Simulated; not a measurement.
# Simulated STM of Ga2SSe, 2 layers, AB, part 3 of 3

What would an STM show on Ga2SSe, 2 layers, AB at several biases?

Plane-wave DFT, PBE-D3(BJ), built-in PAW (the session's first sound run).

So far. Step 2 (Relaxing the slab): The lattice constant a goes from 3.705 to 3.681 Å.

## Step 3: Images and spectra (continued)

Level of this step: plane-wave DFT, PBE-D3(BJ), built-in PAW; Tersoff-Hamann images.

Band density in the ca plane at fractional y = 0.667, with atoms of Se and S and Ga within 0.2 Å of it.

Values in units of 1e-2 Å⁻³, 6 rows by 16 columns, each cell a mean:
```
0.0 0.0 0.1 0.1 0.1 0.2 0.7 0.2 0.1 0.1 0.4 1.2 1.0 0.2 0.2 0.2
0.0 0.0 0.1 0.1 0.2 0.2 0.6 0.2 0.1 0.1 0.4 1.0 1.0 0.3 0.4 0.2
0.0 0.0 0.4 1.0 0.9 0.2 0.2 0.4 0.9 1.2 0.2 0.4 0.6 1.2 2.2 0.5
0.0 0.0 0.8 1.8 1.2 0.4 0.0 1.4 2.6 4.4 0.3 0.1 0.8 1.9 4.4 0.5
0.0 0.0 0.7 1.8 1.4 0.3 0.1 1.1 2.2 3.4 0.3 0.2 0.6 1.8 4.0 0.7
0.0 0.0 0.2 0.6 0.6 0.1 0.3 0.3 0.5 0.6 0.2 0.5 0.7 0.8 1.4 0.3
```
Columns run along c (16.0 Å, from fractional 0.16 to 0.70 of the cell), rows up along a (3.7 Å). Atoms in or near the plane, at fractional coordinates: Se at (0.29, 0.33), S at (0.45, 0.33), Ga at (0.59, 0.33), Ga at (0.68, 0.33).

Band density in the ca plane at fractional y = 0.667, with atoms of Se and S and Ga within 0.2 Å of it.

Values in Å⁻³, 6 rows by 16 columns, each cell a mean:
```
0.00 0.00 0.00 0.01 0.02 0.02 0.03 0.01 0.00 0.00 0.01 0.06 0.05 0.01 0.01 0.01
0.00 0.00 0.00 0.02 0.03 0.02 0.03 0.01 0.01 0.01 0.01 0.06 0.05 0.02 0.02 0.01
0.00 0.00 0.01 0.08 0.09 0.02 0.01 0.01 0.03 0.04 0.01 0.03 0.03 0.05 0.07 0.02
0.00 0.00 0.03 0.08 0.05 0.02 0.00 0.04 0.07 0.12 0.01 0.01 0.03 0.07 0.15 0.02
0.00 0.00 0.03 0.10 0.08 0.02 0.00 0.03 0.07 0.10 0.01 0.01 0.03 0.07 0.13 0.02
0.00 0.00 0.01 0.06 0.07 0.02 0.01 0.01 0.02 0.02 0.01 0.03 0.04 0.04 0.05 0.02
```
Columns run along c (16.0 Å, from fractional 0.16 to 0.70 of the cell), rows up along a (3.7 Å). Atoms in or near the plane, at fractional coordinates: Se at (0.29, 0.33), S at (0.45, 0.33), Ga at (0.59, 0.33), Ga at (0.68, 0.33).

Over the biases and setpoints the corrugation runs from 0.0082 to 0.50 Å.

## Step 4: Varying the input

A run with a changed input: it repeats the earlier run that gave the images with kpoints.mp_grid.grid from [18, 18, 1] to [5, 5, 1]; its output block differs too.

input.yaml

```yaml
crystal:
  lattice:
    - [3.6813773339, 0.0, 0.0]
    - [-1.840688667, 3.1881662921, 0.0]
    - [0.0, 0.0, 29.5228426429]
  atoms:
    - { symbol: Se, position: [0.3333333333, 0.6666666667, 0.2879126547] }
    - { symbol: Ga, position: [0.0, 0.0, 0.3292838821] }
    - { symbol: Ga, position: [0.0, 0.0, 0.4121541057] }
    - { symbol: S, position: [0.3333333333, 0.6666666667, 0.4475685548] }
    - { symbol: Se, position: [0.6666666667, 0.3333333333, 0.5523884487] }
    - { symbol: Ga, position: [0.3333333333, 0.6666666667, 0.5936659111] }
    - { symbol: Ga, position: [0.3333333333, 0.6666666667, 0.6765544384] }
    - { symbol: S, position: [0.6666666667, 0.3333333333, 0.7120873453] }
kpoints:
  mp_grid: { grid: [5, 5, 1] }
hamiltonian:
  xc: pbe
  dispersion: d3bj
scf:
  occupations: { method: fermi_dirac, width: 0.05 }
  convergence: { dr2_threshold: 1.0e-09 }
  n_extra_bands: 15
efield:
  axis: 3
  dipole_correction: true
  ramp_position: 0.97
  ramp_width: 0.06
output:
  band_densities: [{ e_range: [-1.5, 0] }, { e_range: [0, 1.5] }]
  write_potential: true
  write_density: true
  volumetric_format: npy
```

Command:

```sh
> dft run input.yaml --threads 2 --pin off --max-ram 3072MiB --backend cpu --events-out ev --progress --plain --runs-dir out
```

Numbers of over 12 decimals in the logs are rounded to 6 here.

Output:

```text
[...]
Crystal: 8 atoms, lattice volume = 346.505 Å³
Basis set: ecut = 420 eV, 6771 PW (Γ)
Bands: 63, of which v1, the nominal top of the filled ones, is band 48 counted from 1 (47 counted from 0)
Symmetry: 6 space group operations
[...]
k-points: 5 of 25 (time reversal used)
[...]
SCF iter   1: F=—  HF=-27881.141554 eV  |F-HF|=—  |Δ(HF+E_count)|=         —  Δρ=1.12e-3  dr2=2.88e-2  ethr=1.77e-3  p=-0.003 e·Å  D=-1.42e-3 V/Å  ΔV_dip=0.04 eV  dr2_dipole=1.35e-2  V_vac-E_F(+/−)=4.97/4.93 eV  ⟨swp⟩=6.4  Hψ=1350  notcnv=0  defer=7
[...]
SCF iter  11: F=-27881.135831 eV  HF=-27881.135831 eV  |F-HF|=3.27e-11  |Δ(HF+E_count)|=   1.27e-9  Δρ=1.75e-7  dr2=1.10e-10  ethr=1.04e-12  p=-0.031 e·Å  D=-1.63e-2 V/Å  ΔV_dip=0.48 eV  dr2_dipole=2.53e-12  V_vac-E_F(+/−)=5.06/4.58 eV  ⟨swp⟩=11.8  Hψ=1106  notcnv=0
SCF 1 converged in 11 iterations: F = -27881.135831 eV  dr2 = 1.10e-10
[...]
SCF converged after 11 iterations
Free energy (F): -27881.135831 eV
[...]
Internal energy: -27881.135831 eV  (E = F + TS)
E sigma→0 (E₀):  -27881.135831 eV
Fermi energy:    1.636165 eV
Dipole field:    D = -0.016293 V/Å  (p = -0.031200 e·Å, saw-weighted, corrected)
Work function:   Φ+ = 5.0626 eV   Φ− = 4.5816 eV
[...]
--- Band table (eV; the first three rows and the last of 5) ---
  k-point 0: bands = [... 44 lower, 0.2194, 0.3999, 0.3999, 0.7560, 2.4948, 3.0040, 3.7099, 3.9914, ... 11 higher]
  k-point 1: bands = [... 44 lower, -0.3451, -0.1590, 0.2108, 0.6568, 3.5043, 3.7945, 3.8298, 4.0854, ... 11 higher]
  k-point 2: bands = [... 44 lower, -1.0378, -0.8461, -0.5919, -0.3267, 2.6682, 2.9855, 3.0857, 3.3569, ... 11 higher]
  k-point 4: bands = [... 44 lower, -1.2965, -1.0705, -0.8385, -0.7229, 3.1624, 3.3932, 3.6875, 3.9897, ... 11 higher]
--- Band densities, each state counted as filled ---
  window                                       electrons  max residual (eV)  cut levels
  e_range: [-1.5, 0]                            1.360000             3.4e-6           0
  e_range: [0, 1.5]                             1.600000             3.6e-4           0
```

It took 3.8 s on 2 threads of Intel Xeon 6975P-C (Granite Rapids), shared host; peak memory 0.63 GiB.

```csv
quantity,this run,earlier run,difference
dipole along the normal (e·Å),-0.03120,-0.03070,-5.0e-4
decay constant at -1.5 V (Å⁻¹),1.273,1.279,-0.0063
"corrugation at -1.5 V, setpoint from 3 Å (Å)",0.3620,0.4062,-0.044
decay constant at +1.5 V (Å⁻¹),1.113,1.092,0.021
"corrugation at +1.5 V, setpoint from 3 Å (Å)",0.3075,0.2982,0.0093
```

What moves beyond 0.01 in its unit (for the dipole 0.5 % and 5e-5 e·Å, for corrugations under 0.1 Å a tenth of their size): corrugation at -1.5 V, setpoint from 3 Å (-0.0442 Å), dipole along the normal (-0.000497 e·Å) and decay constant at +1.5 V (+0.0212 Å⁻¹).

The change shows in the results, which are not taken further.

## Step 5: Varying the input

This step: plane-wave DFT, PBE-D3(BJ), built-in PAW; Tersoff-Hamann images, but for the change named below.

Another changed input: it repeats the earlier run that gave the images with accuracy to low, hamiltonian.pseudopotentials to kind: paw, source: dft and hamiltonian.xc from pbe to revpbe; its output block differs too.

Edit input.yaml of step 4 so:

```diff
@@ -15,6 +15,7 @@
 kpoints:
-  mp_grid: { grid: [5, 5, 1] }
+  mp_grid: { grid: [18, 18, 1] }
 hamiltonian:
-  xc: pbe
+  xc: revpbe
   dispersion: d3bj
+  pseudopotentials: { kind: paw, source: dft }
 scf:
@@ -33 +34,2 @@
   volumetric_format: npy
+accuracy: low
```

Output:

```text
[...]
Crystal: 8 atoms, lattice volume = 346.505 Å³
Basis set: ecut = 1020 eV, 25821 PW (Γ)
Bands: 79, of which v1, the nominal top of the filled ones, is band 64 counted from 1 (63 counted from 0)
Symmetry: 6 space group operations
[...]
k-points: 37 of 324 (time reversal used)
[...]
SCF iter  13: F=-46436.611735 eV  HF=-46436.611735 eV  |F-HF|=1.64e-9  |Δ(HF+E_count)|=   1.13e-8  Δρ=5.42e-7  dr2=8.74e-10  ethr=1.00e-12  p=-0.032 e·Å  D=-1.65e-2 V/Å  ΔV_dip=0.49 eV  dr2_dipole=5.58e-11  V_vac-E_F(+/−)=4.89/4.40 eV  ⟨swp⟩=14.6  Hψ=14861  notcnv=0
SCF 1 converged in 13 iterations: F = -46436.611735 eV  dr2 = 8.74e-10
[...]
WARN: The input density's exchange-correlation potential varies sharply where the density is thin. Do not read a vacuum level from v_tot or v_xc, or from such a field of the output density. On a cell that repeats whose density bears no net charge and no dipole along the vacuum's axis use v_es (v_loc + v_h of the components); under efield.dipole_correction with no amplitude use v_es + v_field, which holds any external [...]
SCF converged after 13 iterations
the last check of whether an eigenvalue changes by more than its tolerance under the output density was not made (no_room)
Free energy (F): -46436.611735 eV
[...]
Internal energy: -46436.611735 eV  (E = F + TS)
E sigma→0 (E₀):  -46436.611735 eV
Fermi energy:    2.300739 eV
Dipole field:    D = -0.016499 V/Å  (p = -0.031593 e·Å, saw-weighted, corrected)
Work function:   Φ+ = 4.8863 eV   Φ− = 4.3992 eV
[...]
--- Band table (eV; the first three rows and the last of 37) ---
  k-point 0: bands = [... 60 lower, 0.7681, 0.9510, 0.9510, 1.3247, 3.1473, 3.6431, 4.3463, 4.6292, ... 11 higher]
  k-point 1: bands = [... 60 lower, 0.7125, 0.7997, 0.8961, 1.3510, 3.3637, 3.8077, 4.5664, 4.8440, ... 11 higher]
  k-point 2: bands = [... 60 lower, 0.5607, 0.7458, 0.7670, 1.3554, 3.7975, 4.1540, 4.8961, 5.1426, ... 11 higher]
  k-point 36: bands = [... 60 lower, -0.6554, -0.5767, -0.3821, -0.2529, 3.5962, 3.7629, 4.5507, 4.7562, ... 11 higher]
--- Band densities, each state counted as filled ---
  window                                       electrons  max residual (eV)  cut levels
  e_range: [-1.5, 0]                            0.759259             3.3e-6           0
  e_range: [0, 1.5]                             1.574074             3.0e-4           0
```

Run time: 2.3 min. Hardware: 2 threads; peak memory 2.8 GiB; 4.6 min of CPU time.

```csv
quantity,this run,earlier run,difference
dipole along the normal (e·Å),-0.03159,-0.03070,-8.9e-4
decay constant at -1.5 V (Å⁻¹),1.248,1.279,-0.031
"corrugation at -1.5 V, setpoint from 3 Å (Å)",0.4230,0.4062,0.017
decay constant at +1.5 V (Å⁻¹),1.119,1.092,0.028
"corrugation at +1.5 V, setpoint from 3 Å (Å)",0.4185,0.2982,0.12
```

What moves beyond 0.01 in its unit (for the dipole 0.5 % and 5e-5 e·Å, for corrugations under 0.1 Å a tenth of their size): corrugation at +1.5 V, setpoint from 3 Å (+0.12 Å), dipole along the normal (-0.00089 e·Å), decay constant at -1.5 V (-0.0312 Å⁻¹), decay constant at +1.5 V (+0.0277 Å⁻¹) and corrugation at -1.5 V, setpoint from 3 Å (+0.0168 Å).

The change shows in the results, which are not taken further.

## Step 6: What came out

* filled states, sample bias -1 V, setpoint the mean density at 3 Å: corrugation 0.28 Å, highest over S
* filled states, sample bias -1 V, setpoint the mean density at 4.5 Å: corrugation 0.067 Å, highest over S
* filled states, sample bias -1.5 V, setpoint the mean density at 3 Å: corrugation 0.41 Å, highest over S
* filled states, sample bias -1.5 V, setpoint the mean density at 4.5 Å: corrugation 0.11 Å, highest over S
* filled states, sample bias -2.5 V, setpoint the mean density at 3 Å: corrugation 0.50 Å, highest over S
* filled states, sample bias -2.5 V, setpoint the mean density at 4.5 Å: corrugation 0.15 Å, highest over S
* empty states, sample bias +1 V, setpoint the mean density at 3 Å: corrugation 0.43 Å, highest over S
* empty states, sample bias +1 V, setpoint the mean density at 4.5 Å: corrugation 0.21 Å, highest over S
* empty states, sample bias +1.5 V, setpoint the mean density at 3 Å: corrugation 0.30 Å, highest over S
* empty states, sample bias +1.5 V, setpoint the mean density at 4.5 Å: corrugation 0.13 Å, highest over S
* empty states, sample bias +2.5 V, setpoint the mean density at 3 Å: corrugation 0.067 Å, highest over S
* empty states, sample bias +2.5 V, setpoint the mean density at 4.5 Å: corrugation 0.0082 Å, too flat to name a site

In words: The bright spots lie over S in the filled states and over S in the empty states, with corrugations from 0.0082 to 0.50 Å. Between 3 and 5 Å the density falls as exp(−2κz) with κ from 1.02 to 1.33 Å⁻¹, so the current drops by a factor of 7.8 to 14 per ångström. Biases count from the Fermi level of the run, which lies in the gap, so windows that don't reach a band edge give no image. The Tersoff-Hamann model takes an s-wave tip and leaves out forces between tip and sample. Spin-orbit coupling is left out.

[Logs are printed without paths, hosts, clocks, repeated set-up lines and the standing remarks that a program may print on its own settings, such as how far it seeks lower states.]

[Hosts, paths, dates, database ids (printed as entryN), source tags and the programs' standing remarks are cut or masked in the printed files.]
